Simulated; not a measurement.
**Ni (Fm-3m) as a conductor: channels at the Fermi level**

Aim: how many channels does Ni (Fm-3m) offer at the Fermi level, and how does that depend on direction?

Calculated with an electronic-structure code; plane-wave DFT, PBE, PAW files, collinear spin; ballistic transport by layer matching (Landauer), zero bias.

### Step 1. The starting structure

The structure is cubic, space group Fm-3m (No. 225). Conventional cell: a = 3.524 Å, b = 3.524 Å, c = 3.524 Å, α = 90.00°, β = 90.00°, γ = 90.00°. Ni has 12 Ni at 2.49 Å nearest.

### Step 2. The bulk crystal

A single point of the primitive cell comes first: the pressure, the moment and the density of states show where the cell and the Fermi level stand, and the states by energy give velocity sums over the whole Fermi surface.

File input.yaml:

```yaml
crystal:
  lattice:
    - [0.0, 1.762, 1.762]
    - [1.762, 0.0, 1.762]
    - [1.762, 1.762, 0.0]
  atoms:
    - { symbol: Ni, position: [0.0, 0.0, 0.0], spin: 1.0 }
magnetization:
  spin_polarized: true
hamiltonian:
  xc: pbe
scf:
  occupations: { method: fermi_dirac, width: 0.05 }
kpoints:
  mp_grid: { grid: [20, 20, 20] }
output:
  states_by_energy: { minimum_broadening: 0.025 }
  dos: { projected: false, e_range: [-8, 6], de: 0.05 }
  forces: true
  stress: true
```

Command:

```console
> dft run input.yaml --threads 4 --pin off --max-ram 14336MiB --backend cpu --events-out ev --progress --plain --runs-dir out
```

Numbers of over 12 decimals in the logs are rounded to 6 here.

What it wrote:

```text
Engine: dft, aarch64-unknown-linux-gnu
Pseudopotentials: kind: paw
Pseudopotential: Ni, paw, valence charge 18, recommended cutoff 420 eV (normal), Ni.paw
Functional definition: PBE
  parameter kappa = 0.804
  parameter beta = 0.066725
  exchange = pbe_x(kappa = kappa, mu = beta*pi^2/3)
  correlation = pbe_c(beta = beta)
Crystal: 1 atoms, lattice volume = 10.941 Å³
Basis set: ecut = 420 eV, 181 PW (Γ), exchange–correlation on 36×36×36 points (8 copies of the dense FFT grid, shifted against one another)
Bands: 14, of which v1, the nominal top of the filled ones, is band 9 counted from 1 (8 counted from 0)
Symmetry: 48 space group operations
Space group: Fm-3m (ITA 225), of the structure as read, at distance tolerance 2.2e-5 Å
Magnetic group: BNS 225.116 (UNI 1618), of the structure as read, at distance tolerance 2.2e-5 Å
k-points: 256 of 8000
Non-local potential: Ni, projectors of the file, l = 0: 3, l = 1: 2, l = 2: 3, l = 3: 1
PAW form: soft (Blöchl's): semilocal exchange-correlation on the pseudo side does not see the compensation charge
PAW one-centre angular grid: Ni, 590 points (default); XC on 64 Gauss nodes
Initial density: superposition of atomic densities (chi_scale 0.1, normalization cell)
Starting moments: Σ|m| = 1 μB on 1 of 1 site
Initial wavefunctions: pseudopotential atomic-orbital guess
Functional: x = pbe(κ = 0.804, μ = 0.219515), c = pbe(β = 0.066725)
SCF iter   1: F=—  HF=-5839.020217 eV  |F-HF|=—  |Δ(HF+E_count)|=         —  Δρ=6.14e-2 (↑4.01e-2 ↓6.14e-2)  dr2=6.72e-1  dr2_m=1.61e-2  M=0.881 μB ∫|m|=0.943 μB  β_m=0.30  ethr=3.10e-3  ⟨swp⟩=5.7  Hψ=37800  notcnv=0
Mixer restart at iter 1: flushing history
preconditioner: auto → none  [metal: Δε(μ)=0.003 eV  Ē_g=15.835 eV  σ=0.050 eV  W_gap=0.01  n_scr=0 (ndim 8)  ℏωp=35.5 eV  f_vac=0.000  D(μ)=1.31/eV (n_scr^D=14)]
SCF iter   2: F=—  HF=-5838.878317 eV  |F-HF|=—  |Δ(HF+E_count)|=   1.42e-1  Δρ=5.06e-2 (↑2.85e-2 ↓5.06e-2)  dr2=2.95e-1  dr2_m=2.39e-2  M=0.753 μB ∫|m|=0.820 μB  β_m=0.24  ethr=3.10e-3  ⟨swp⟩=2.6  Hψ=15163  notcnv=0  defer=174
SCF iter   3: F=—  HF=-5839.038935 eV  |F-HF|=—  |Δ(HF+E_count)|=   1.61e-1  Δρ=2.38e-2 (↑1.02e-2 ↓2.38e-2)  dr2=2.90e-2  dr2_m=1.43e-2  M=0.762 μB ∫|m|=0.832 μB  β_m=0.34  ethr=1.64e-3  ⟨swp⟩=2.5  Hψ=12107  notcnv=0  defer=174
SCF iter   4: F=—  HF=-5839.425932 eV  |F-HF|=—  |Δ(HF+E_count)|=   3.87e-1  Δρ=2.54e-2 (↑7.46e-3 ↓2.54e-2)  dr2=3.97e-2  dr2_m=1.57e-2  M=0.703 μB ∫|m|=0.780 μB  β_m=0.11  ethr=1.61e-4  ⟨swp⟩=2.3  Hψ=12474  notcnv=0  defer=176
SCF iter   5: F=—  HF=-5839.456566 eV  |F-HF|=—  |Δ(HF+E_count)|=   3.06e-2  Δρ=1.01e-2 (↑8.22e-3 ↓1.01e-2)  dr2=2.27e-3  dr2_m=6.16e-3  M=0.709 μB ∫|m|=0.787 μB  β_m=0.28  ethr=1.61e-4  ⟨swp⟩=2.3  Hψ=12047  notcnv=0  defer=190
SCF iter   6: F=—  HF=-5839.681441 eV  |F-HF|=—  |Δ(HF+E_count)|=   2.25e-1  Δρ=5.36e-3 (↑2.08e-3 ↓5.36e-3)  dr2=2.90e-3  dr2_m=5.28e-4  M=0.665 μB ∫|m|=0.749 μB  β_m=0.41  ethr=1.26e-5  ⟨swp⟩=2.0  Hψ=15846  notcnv=0  defer=207
SCF iter   7: F=—  HF=-5839.727707 eV  |F-HF|=—  |Δ(HF+E_count)|=   4.63e-2  Δρ=2.97e-3 (↑2.95e-3 ↓2.97e-3)  dr2=4.51e-6  dr2_m=8.78e-4  M=0.640 μB ∫|m|=0.731 μB  β_m=0.56  ethr=1.26e-5  ⟨swp⟩=2.2  Hψ=15426  notcnv=0  defer=216
SCF iter   8: F=—  HF=-5839.727838 eV  |F-HF|=—  |Δ(HF+E_count)|=   1.31e-4  Δρ=2.75e-3 (↑2.75e-3 ↓2.19e-3)  dr2=3.28e-5  dr2_m=6.09e-4  M=0.640 μB ∫|m|=0.731 μB  β_m=0.78  ethr=2.51e-8  ⟨swp⟩=2.1  Hψ=9240  notcnv=0  defer=216
SCF iter   9: F=—  HF=-5839.728220 eV  |F-HF|=—  |Δ(HF+E_count)|=   3.82e-4  Δρ=1.30e-3 (↑8.31e-4 ↓1.30e-3)  dr2=1.70e-5  dr2_m=1.13e-4  M=0.638 μB ∫|m|=0.730 μB  β_m=0.89  ethr=2.51e-8  ⟨swp⟩=2.4  Hψ=12802  notcnv=0  defer=216
SCF iter  10: F=—  HF=-5839.728201 eV  |F-HF|=—  |Δ(HF+E_count)|=   1.83e-5  Δρ=4.64e-4 (↑2.22e-4 ↓4.64e-4)  dr2=3.13e-5  dr2_m=1.56e-6  M=0.638 μB ∫|m|=0.730 μB  β_m=0.94  ethr=2.51e-8  ⟨swp⟩=1.7  Hψ=9348  notcnv=0  defer=216
SCF iter  11: F=—  HF=-5839.728210 eV  |F-HF|=—  |Δ(HF+E_count)|=   8.15e-6  Δρ=6.23e-5 (↑6.23e-5 ↓1.43e-5)  dr2=3.07e-7  dr2_m=8.50e-8  M=0.638 μB ∫|m|=0.731 μB  β_m=0.97  ethr=2.51e-8  ⟨swp⟩=2.3  Hψ=11827  notcnv=0  defer=216
SCF iter  12: F=—  HF=-5839.728210 eV  |F-HF|=—  |Δ(HF+E_count)|=   6.80e-8  Δρ=1.32e-5 (↑6.07e-6 ↓1.32e-5)  dr2=2.42e-8  dr2_m=1.33e-9  M=0.638 μB ∫|m|=0.731 μB  β_m=0.99  ethr=1.71e-9  ⟨swp⟩=2.0  Hψ=9306  notcnv=0  defer=216
SCF iter  13: F=-5839.728210 eV  HF=-5839.728210 eV  |F-HF|=4.82e-10  |Δ(HF+E_count)|=  2.09e-11  Δρ=1.96e-6 (↑1.07e-6 ↓1.96e-6)  dr2=6.00e-10  dr2_m=2.23e-11  M=0.638 μB ∫|m|=0.731 μB  ethr=1.35e-10  ⟨swp⟩=4.0  Hψ=24509  notcnv=0
SCF 1 converged in 13 iterations: F = -5839.728210 eV  dr2 = 6.00e-10
  greatest PAW one-centre occupation: 1.001 electrons in one spin orbital (limit 2), on the Ni atom at site 0 (counted from 0), in its partial waves of l = 1
NSCF: frozen V_eff on 8 k-points
SCF converged after 13 iterations
Magnetization: 0.6383 μB (9.3192 up, 8.6808 down)
Absolute magnetization: 0.7314 μB (∫|ρ↑−ρ↓|, with the PAW one-centre terms)
Spin contamination: 0.0072 ħ² per cell (⟨S²⟩ above its minimum at these occupations)
Per-site moments (μB) at R_I (Å): [(0.677672, 1.027886)]
Free energy (F): -5839.728210 eV
Harris-Foulkes:  -5839.728210 eV  (|F-HF|=4.82e-10)
Internal energy: -5839.714303 eV  (E = F + TS)
E sigma→0 (E₀):  -5839.721256 eV
Entropy (-TS):   -0.013907 eV (-13.907 meV/atom)
Fermi energy:    18.060539 eV
--- Per-component energies (eV) ---
  E_band       = -286.395099
  E_kinetic    = 281.983500
  E_local      = -3446.147612  (includes V_loc(G=0)·N_el)
  E_nonlocal   = 635.565929
  E_hartree    = 1438.274991
  E_xc         = -84.747299
  E_vxc        = -109.277811  (∫ρ·V_xc dr)
  E_paw        = -1629.654937  (= ΣΔE_a)
  E_vpaw       = -525.071571  (= ΣTr[D̂ρ^β])
  E_aug_tail   = 0.000604  (compensation charges beyond the density's cutoff)
  E_ewald      = -3034.989480
  E_smearing   = -0.013907  (= −TS)
  E_closure    = 0.000000  (closes the sum)
  Σ components = -5839.728210   (vs F -5839.728210, Δ=0.00e0)
--- Forces (eV/Å), atoms counted from 1 ---
  atom   1  Ni    -0.00000000     0.00000000     0.00000000
  max |Σ_I F_I| component: 9.86e-32 eV/Å
--- Stress (GPa, compression-positive) ---
       -0.877577      -0.000000       0.000000
        0.000000      -0.877577      -0.000000
       -0.000000      -0.000000      -0.877577
  P = ⅓ Tr σ = -0.8776 GPa (-8.776 kbar)
--- Band table (eV; the first three rows and the last of 512) ---
  k-point 0 ↑: bands = [... 5 lower, 15.6033, 15.6033, 15.6033, 16.7854, 16.7854, 41.5014, 45.4283, 45.4283, ... 1 higher]
  k-point 1 ↑: bands = [... 5 lower, 15.5778, 15.6254, 15.6254, 16.7759, 16.7759, 41.2020, 44.0252, 45.1464, ... 1 higher]
  k-point 2 ↑: bands = [... 5 lower, 15.5073, 15.6853, 15.6853, 16.7536, 16.7536, 39.7590, 42.7991, 44.5955, ... 1 higher]
  k-point 255 ↓: bands = [... 5 lower, 15.5796, 15.5796, 17.2950, 18.4592, 25.8682, 25.8682, 28.0888, 29.1206, ... 1 higher]
```

Run time: 2.1 min. Hardware: 4 threads of Arm Neoverse V1, shared host; peak memory 0.98 GiB.

Numbers from this step:

```yaml
free_energy: -5839.7282 eV
energy_at_zero_smearing: -5839.7213 eV
fermi_energy: 18.06 eV
magnetization: 0.6383 μB
absolute_magnetization: 0.7314 μB
site_moments: 0.6777 μB
pressure: -0.8776 GPa
```

The density of states has structure finer than the step of the table below, so its rows give means over 0.5 eV, whole bins alone (the curve runs from -8 to 6 eV). Peaks (eV: height): total -2.25: 3.13, -1.50: 3.40, -0.65: 3.99, 0.10: 2.51; up -3.75: 1.07, -2.25: 1.97, -0.65: 2.77; down -3.25: 0.938, -1.90: 1.54, -1.50: 1.98, -0.75: 1.48, 0.10: 2.33.

Cut short of the highest computed levels, where the bands run out. The density of states by energy, zero at the Fermi level; means over each step; values in states/eV a cell:

| energy (eV) | total | up | down |
| --- | --- | --- | --- |
| -7.5 | 0.0963 | 0.0481 | 0.0481 |
| -7.0 | 0.118 | 0.0594 | 0.0586 |
| -6.5 | 0.144 | 0.0731 | 0.0705 |
| -6.0 | 0.178 | 0.0924 | 0.0856 |
| -5.5 | 0.234 | 0.126 | 0.107 |
| -5.0 | 0.386 | 0.238 | 0.148 |
| -4.5 | 0.816 | 0.524 | 0.293 |
| -4.0 | 1.36 | 0.872 | 0.491 |
| -3.5 | 1.57 | 0.878 | 0.696 |
| -3.0 | 1.87 | 1.04 | 0.828 |
| -2.5 | 2.34 | 1.46 | 0.877 |
| -2.0 | 2.50 | 1.21 | 1.29 |
| -1.5 | 2.64 | 1.28 | 1.36 |
| -1.0 | 2.58 | 1.42 | 1.16 |
| -0.5 | 2.27 | 1.14 | 1.13 |
| 0.0 | 1.72 | 0.175 | 1.54 |
| 0.5 | 0.587 | 0.157 | 0.430 |
| 1.0 | 0.331 | 0.146 | 0.184 |
| 1.5 | 0.305 | 0.139 | 0.166 |
| 2.0 | 0.285 | 0.132 | 0.153 |
| 2.5 | 0.275 | 0.130 | 0.145 |
| 3.0 | 0.254 | 0.120 | 0.134 |
| 3.5 | 0.228 | 0.108 | 0.120 |
| 4.0 | 0.204 | 0.0969 | 0.107 |
| 4.5 | 0.177 | 0.0834 | 0.0939 |
| 5.0 | 0.146 | 0.0687 | 0.0776 |
| 5.5 | 0.137 | 0.0723 | 0.0652 |

The pressure of -0.88 GPa shows that this functional would shrink the cell, by an amount that the stiffness sets; the lattice is kept as given.

### Step 3. Current along the normal of (100)

The cell is set up so that its first two vectors span the (100) plane. A perfect crystal passes every channel, so the count of right-moving states at the Fermi level is the result. The mesh across the current, 34×34, is finer than the density's, because channels open and close sharply across the zone. Energies from -0.27 to 0.27 eV in steps of 0.036 eV cover the slope of the Fermi function at 300 K, so the program can form a conductance.

System of this step: Ni. Symmetry: Fm-3m, No. 225, cubic system. The conventional cell has a = 3.524 Å, b = 3.524 Å, c = 3.524 Å, α = 90.00°, β = 90.00°, γ = 90.00°. Ni has 12 Ni at 2.49 Å nearest. built on the (1 0 0) plane.

input.yaml, the sections that differ from step 2:

```yaml
crystal:
  lattice:
    - [2.4918442969, 0.0, 0.0]
    - [0.0, 2.4918442969, 0.0]
    - [0.0, 0.0, 3.524]
  atoms:
    - { symbol: Ni, position: [0.0, 0.0, 0.0], spin: 1.0 }
    - { symbol: Ni, position: [0.5, 0.5, 0.5], spin: 1.0 }
kpoints:
  mp_grid: { grid: [16, 16, 11] }
output:
  transmission:
    leads: [[0, 0]]
    kmesh: [34, 34]
    e_range: [-0.27, 0.27]
    de: 0.036
# magnetization, hamiltonian, scf: as in step 2
```

What it wrote:

```text
[...]
Crystal: 2 atoms, lattice volume = 21.882 Å³
Basis set: ecut = 420 eV, 403 PW (Γ)
Bands: 23, of which v1, the nominal top of the filled ones, is band 18 counted from 1 (17 counted from 0)
Symmetry: 32 space group operations
[...]
k-points: 270 of 2816
[...]
Starting moments: Σ|m| = 2 μB on 2 of 2 sites
[...]
iter 1 solved again at ethr=2.78e-3 eV; its pass at ethr=3.10e-3 eV (dr2=1.00e0 eV) is discarded
[...]
SCF iter  12: F=-11679.455242 eV  HF=-11679.455242 eV  |F-HF|=5.06e-9  |Δ(HF+E_count)|=   1.29e-9  Δρ=5.00e-6 (↑2.11e-6 ↓5.00e-6)  dr2=6.65e-9  dr2_m=4.93e-10  M=1.264 μB ∫|m|=1.448 μB  ethr=5.88e-11  ⟨swp⟩=2.5  Hψ=35630  notcnv=0
SCF 1 converged in 12 iterations: F = -11679.455242 eV  dr2 = 6.65e-9
[...]
the search or the solves at the SCF's close seem to have found levels that the self-consistency loop had missed (the run counts 1). By its estimate they hold under 1e-12 electrons; where the run keeps them, the occupations were computed again with them
transmission: 175 of 1710 steps passed
transmission: 345 of 1710 steps passed
[...]
transmission: 1710 of 1710 steps passed
SCF converged after 12 iterations
Magnetization: 1.2641 μB (18.6321 up, 17.3679 down)
Absolute magnetization: 1.4494 μB (∫|ρ↑−ρ↓|, with the PAW one-centre terms)
[...]
Per-site moments (μB) at R_I (Å): [(0.671197, 1.027886), (0.671197, 1.027886)]
Free energy (F): -11679.455242 eV
[...]
Internal energy: -11679.427025 eV  (E = F + TS)
E sigma→0 (E₀):  -11679.441134 eV
Entropy (-TS):   -0.028217 eV (-14.108 meV/atom)
Fermi energy:    18.061965 eV
[...]
--- Band table (eV; the first three rows and the last of 540) ---
  k-point 0 ↑: bands = [... 14 lower, 16.7893, 16.7911, 17.4998, 17.5726, 17.5726, 20.4008, 27.1512, 32.7384, ... 1 higher]
  k-point 1 ↑: bands = [... 14 lower, 16.7552, 16.8032, 17.4850, 17.5187, 17.5187, 19.8422, 27.9005, 32.9046, ... 1 higher]
  k-point 2 ↑: bands = [... 14 lower, 16.6528, 16.8441, 17.3662, 17.3662, 17.4418, 18.6559, 29.6733, 33.3907, ... 1 higher]
  k-point 269 ↓: bands = [... 14 lower, 17.3164, 17.3164, 18.4546, 18.4546, 25.2009, 25.2009, 26.5512, 26.5512, ... 1 higher]
--- Transmission ---
  basis      : 57 plane waves across, 5 finite elements along
  points     : 171, standing for a mesh of 34 x 34
  filling    : by the input's occupations and mesh, since the crystals that have channels conduct as metals do. If one of these is a semiconductor, that mesh has misplaced its level
  energies   : 16 from -0.270000 to 0.270000 eV about the Fermi level, 0.036000 eV apart; the leads are filled to 0.000000 eV, and channels, transmission and decay are at 0.018000 eV
  crystal 0  : Ni2, at the sites [0, 0], period 3.5240 Å: whole cells are its period
    offset         : up to 0.0000 Å between an atom of the period and one for which it stands
    filled         : 3.6 meV under the level at which it is neutral
    channels       : 7.897924e-1 up, 2.121107e0 down
    conductance    : 1.8248e15 S/m² at 300 K; may be off by some 0.0 % by where its bands' edges are placed, 1.7 % from the k-mesh, 0.1 % from the distance to neutral
    slowest decay  : 0.0029 /Å at (0.3824, 0.3824)
```

The job ended after 79 s (4 threads; peak memory 0.49 GiB; 4.4 min of CPU time).

This step gave:

```yaml
free_energy: -11679.4552 eV
energy_at_zero_smearing: -11679.4411 eV
magnetization: 1.264 μB
absolute_magnetization: 1.449 μB
site_moments: 0.6712, 0.6712 μB
cell_area: 6.209 Å²
ballistic_conductance_of_the_lead: 1.82e15 S/m²
estimated_errors_of_the_lead_s_conductance: 0, 1.7, 0.1 % (band edges, k-mesh, distance from neutral)
lead_conductance_per_cell: 1.462 G₀
```

Per spin. Table of open channels, zone mean by energy, zero at the Fermi level:

| energy (eV) | lead up | lead down |
| --- | --- | --- |
| -0.270 | 0.707 | 1.81 |
| -0.234 | 0.748 | 1.84 |
| -0.198 | 0.748 | 1.91 |
| -0.162 | 0.762 | 1.90 |
| -0.126 | 0.748 | 2.04 |
| -0.090 | 0.769 | 2.01 |
| -0.054 | 0.769 | 1.97 |
| -0.018 | 0.790 | 2.16 |
| 0.018 | 0.790 | 2.12 |
| 0.054 | 0.790 | 2.18 |
| 0.090 | 0.811 | 2.21 |
| 0.126 | 0.824 | 2.19 |
| 0.162 | 0.807 | 1.82 |
| 0.198 | 0.800 | 1.60 |
| 0.234 | 0.807 | 1.41 |
| 0.270 | 0.821 | 1.24 |

Open channels over k1 and k2. At -0.0180 eV from the Fermi level (the log's summary may quote the solved energy on the other side of it), spin up.

Ten even steps from '_' (0.00) to '@' (2.00), each cell a mean:
```
____________________________----@@@@@@----__________________________
____________----------------**************----------------__________
________========================++++++========================______
______--++++++++++++++++++++++++======++++++++++++++++++++++++--____
______==========================================================____
______++++++++++++++++++++++++++++++++++++++++++++++++++++++++++____
______++++++++++++++++++++++++++++++++++++++++++++++++++++++++++____
______==========================================================____
____++++++++++++++++++++++++++++++++++++++++++++++++++++++++++++++__
::::@@==========================================================@@::
@@@@@@++++++++++++++++++++++++++++++++++++++++++++++++++++++++++@@@@
****@@++++++++++++++++++++++++++++++++++++++++++++++++++++++++++@@**
____@@==========================++++++==========================@@__
______==========================================================____
______==========================================================____
______==========================================================____
______++++++++++++++++++++++++++++++++++++++++++++++++++++++++++____
______==========================================================____
________======================================================______
________::::==============================================::::______
____________________________****@@@@@@****__________________________
________________________________@@@@@@______________________________
```
Columns: k1 (b1) from -0.5 to 0.471; rows upwards: k2 (b2) from -0.5 to 0.471.

Open channels over k1 and k2. At -0.0180 eV from the Fermi level (the log's summary may quote the solved energy on the other side of it), spin down.

Ten even steps from '0' (0.00) to '9' (4.00), each cell a mean:
```
9986200022455555555555554220002689
6744202666668855555558866666202447
2111466667777897999798777766664111
0002755555555566777665555555557200
0127744444444444444444444444447721
4227775555555555555555555555577722
5537775555555555555555555555577735
4449874444444444444444444444478944
5557985555555555555555555555589755
4444695444444449999944444444596444
5555997555555559999955555555799555
5555896555555559999955555555698555
4445894444444546666645444444498544
4449874444444444444444444444478944
4448774444444444444444444444477844
4327774444444444444444444444477723
0227755555555555555555555555557722
0014744444444444666444444444447410
1000655557777798999897777755556000
4533234777778974777479877777432335
9965200222355544444445553222002569
9995400004444444444444444400004599
```
Columns: k1 (b1) from -0.5 to 0.471; rows upwards: k2 (b2) from -0.5 to 0.471.

Spin up, k parallel (0, 0); listed up to 1.5 Å⁻¹. Im kz of the slowest decaying states against energy, zero at the Fermi level:

| energy (eV) | decay 1 (Å⁻¹) | decay 2 (Å⁻¹) | decay 3 (Å⁻¹) | decay 4 (Å⁻¹) |
| --- | --- | --- | --- | --- |
| -0.270 | 0.315 | 0.673 | 0.776 | 1.01 |
| -0.234 | 0.338 | 0.708 | 0.788 | 1.02 |
| -0.198 | 0.360 | 0.741 | 0.800 | 1.02 |
| -0.162 | 0.379 | 0.771 | 0.812 | 1.03 |
| -0.126 | 0.398 | 0.800 | 0.824 | 1.04 |
| -0.090 | 0.415 | 0.827 | 0.835 | 1.04 |
| -0.054 | 0.432 | 0.846 | 0.853 | 1.05 |
| -0.018 | 0.447 | 0.857 | 0.877 | 1.05 |
| 0.018 | 0.462 | 0.868 | 0.901 | 1.06 |
| 0.054 | 0.476 | 0.878 | 0.923 | 1.06 |
| 0.090 | 0.489 | 0.889 | 0.944 | 1.07 |
| 0.126 | 0.502 | 0.899 | 0.964 | 1.07 |
| 0.162 | 0.514 | 0.909 | 0.984 | 1.08 |
| 0.198 | 0.526 | 0.919 | 1.00 | 1.08 |
| 0.234 | 0.537 | 0.929 | 1.02 | 1.09 |
| 0.270 | 0.548 | 0.939 | 1.04 | 1.09 |

Spin down, k parallel (0, 0); listed up to 1.5 Å⁻¹. Table of Im kz of the slowest decaying states by energy, zero at the Fermi level:

| energy (eV) | decay 1 (Å⁻¹) | decay 2 (Å⁻¹) | decay 3 (Å⁻¹) |
| --- | --- | --- | --- |
| -0.270 | 0.504 | 0.828 | - |
| -0.234 | 0.524 | 0.836 | - |
| -0.198 | 0.544 | 0.844 | - |
| -0.162 | 0.562 | 0.852 | - |
| -0.126 | 0.580 | 0.860 | - |
| -0.090 | 0.597 | 0.868 | - |
| -0.054 | 0.614 | 0.875 | - |
| -0.018 | 0.629 | 0.883 | - |
| 0.018 | 0.645 | 0.890 | - |
| 0.054 | 0.660 | 0.897 | - |
| 0.090 | 0.205 | 0.674 | 0.904 |
| 0.126 | 0.317 | 0.688 | 0.911 |
| 0.162 | 0.396 | 0.702 | 0.918 |
| 0.198 | 0.460 | 0.716 | 0.924 |
| 0.234 | 0.515 | 0.729 | 0.931 |
| 0.270 | 0.563 | 0.741 | 0.938 |

The program's largest error estimate for it is 1.7 %, from the k-mesh.

By hand: G/A = G0 N/A = 7.748×10⁻⁵ S × 1.462 / 6.209×10⁻²⁰ m² = 1.82×10¹⁵ S/m², with N the thermal mean of the channels per spin.

[end of part 1 of 4]

[Logs are printed without paths, hosts, clocks, repeated set-up lines and the standing remarks that a program may print on its own settings, such as how far it seeks lower states.]

[Hosts, paths, dates, database ids (printed as entryN), source tags and the programs' standing remarks are cut or masked in the printed files.]
